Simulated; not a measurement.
# Series on carbon nanotube, by diameter

How do forces and cost change as the tube widens and its curvature falls?

Computed with an electronic-structure code: Kohn-Sham DFT, r2SCAN+D4, PAW (set soft_2). Every run is a single point, with the atoms held where the recipe put them (cutoff of the plane-wave runs 500 eV, gaussian smearing of 0.025 eV).

First member: graphene sheet (a = 2.46 Å) rolled into a (5,5) tube of diameter 6.78 Å, 3 periods, 9 Å of vacuum; minimised with a classical potential (one cell length free).

Last member: graphene sheet (a = 2.46 Å) rolled into a (13,13) tube of diameter 17.63 Å, 3 periods, 9 Å of vacuum; minimised with a classical potential (one cell length free).

The members:

| diameter (Å) | reduced formula | atoms | valence electrons | k-mesh | basis | last step of the recipe |
| --- | --- | --- | --- | --- | --- | --- |
| 6.781 | C | 60 | 240 | 1×1×2 | plane waves | minimised with a classical potential |
| 9.494 | C | 84 | 336 | 1×1×2 | plane waves | minimised with a classical potential |
| 12.21 | C | 144 | 576 | 1×1×2 | plane waves | minimised with a classical potential |
| 13.56 | C | 200 | 800 | 1×1×1 | plane waves | displaced by 0.02 Å |
| 16.27 | C | 144 | 576 | 1×1×2 | plane waves | frame of a classical run at 600 K |
| 17.63 | C | 156 | 624 | 1×1×2 | plane waves | minimised with a classical potential |

The members weren't prepared alike, so differences along the series mix the parameter with the preparation.

The input of the first member, without its atom lines; other members have their own cell and atoms, and may differ in mesh, basis and outputs:

```yaml
crystal:
  lattice:
    - [15.63316, 0.0, 0.0]
    - [0.0, 15.7442, 0.0]
    - [0.0, 0.0, 7.29523]
  atoms:
    [... 60 lines ...]
kpoints:
  mp_grid: { grid: [1, 1, 2] }
hamiltonian:
  xc: r2scan
  dispersion: d4
scf:
  occupations: { method: gaussian, width: 0.025 }
output:
  forces: true
  populations: intrinsic
  dos:
    method: { smearing: { sigma: 0.15 } }
    de: 0.1
    projected: { site_lists: { C: [C] } }
  eigenvalues: true
  write_density: true
  write_potential: true
  volumetric_format: npy
```

Q: What do these runs give, and what do they cost?

Results:

| diameter (Å) | r.m.s. force (eV/Å) |
| --- | --- |
| 6.781 | 0.261 |
| 9.494 | 0.235 |
| 12.21 | 0.125 |
| 13.56 | 1.30 |
| 16.27 | 1.49 |
| 17.63 | 0.124 |

Bonds in each cell, which the recipe sets and DFT didn't move; cutoffs follow each cell's own g(r) within set bounds (mean length in Å, and neighbours of the second kind about the first):

| diameter (Å) | C-C length | C-C count |
| --- | --- | --- |
| 6.781 | 1.405 | 3.00 |
| 9.494 | 1.401 | 3.00 |
| 12.21 | 1.400 | 3.00 |
| 13.56 | 1.420 | 3.00 |
| 16.27 | 1.418 | 3.00 |
| 17.63 | 1.398 | 3.00 |

Cost:

| diameter (Å) | atoms | basis | k-mesh | SCF cycles | time | host memory (GiB) | Δ force from the first basis (meV/Å) | hardware |
| --- | --- | --- | --- | --- | --- | --- | --- | --- |
| 6.781 | 60 | plane waves | 1×1×2 | 9 | 33 s | 6.5 | - | 8 threads of Arm Neoverse V1 |
| 6.781 | 60 | support functions | 1×1×2 | 13 | 2.2 min | 5.5 | 1.5 | 8 threads of Arm Neoverse V1 |
| 9.494 | 84 | plane waves | 1×1×2 | 9 | 64 s | 10 | - | 8 threads of Arm Neoverse V1 |
| 9.494 | 84 | support functions | 1×1×2 | 14 | 2.8 min | 6.9 | 1.2 | 8 threads of Arm Neoverse V1 |
| 12.21 | 144 | plane waves | 1×1×2 | 9 | 3.7 min | 15 | - | 8 threads of Arm Neoverse V2 |
| 12.21 | 144 | support functions | 1×1×2 | 15 | 4.6 min | 9.7 | 0.61 | 8 threads of Arm Neoverse V2 |
| 13.56 | 200 | plane waves | 1×1×1 | 11 | 5.7 min | 14 | - | 8 threads of Arm Neoverse V2 |
| 16.27 | 144 | plane waves | 1×1×2 | 14 | 8.3 min | 14 | - | 8 threads of Arm Neoverse V2 |
| 16.27 | 144 | support functions | 1×1×2 | 17 | 6.3 min | 11 | 0.72 | 8 threads of Arm Neoverse V2 |
| 17.63 | 156 | plane waves | 1×1×2 | 7 | 15 min | 15 | - | 8 threads of Arm Neoverse V1 |
| 17.63 | 156 | support functions | 1×1×2 | 16 | 6.5 min | 13 | 0.99 | 8 threads of Arm Neoverse V1 |

Times include the outputs that each run asked for, on hosts shared with other jobs.

**Reading.** Support functions take 0.43 to 4.0 times the wall time of plane waves (the times hold unlike extra outputs; shared hosts, so rough; some runs shed caches under their memory cap, which slows them).

Caveats: Beside vacuum, support functions can miss their usual error bounds without a warning. Some meshes are too coarse along the periodic directions to show band edges or a metallic band.

[Logs are printed without paths, hosts, clocks, repeated set-up lines and the standing remarks that a program may print on its own settings, such as how far it seeks lower states.]

[Hosts, paths, dates, database ids (printed as entryN), source tags and the programs' standing remarks are cut or masked in the printed files.]
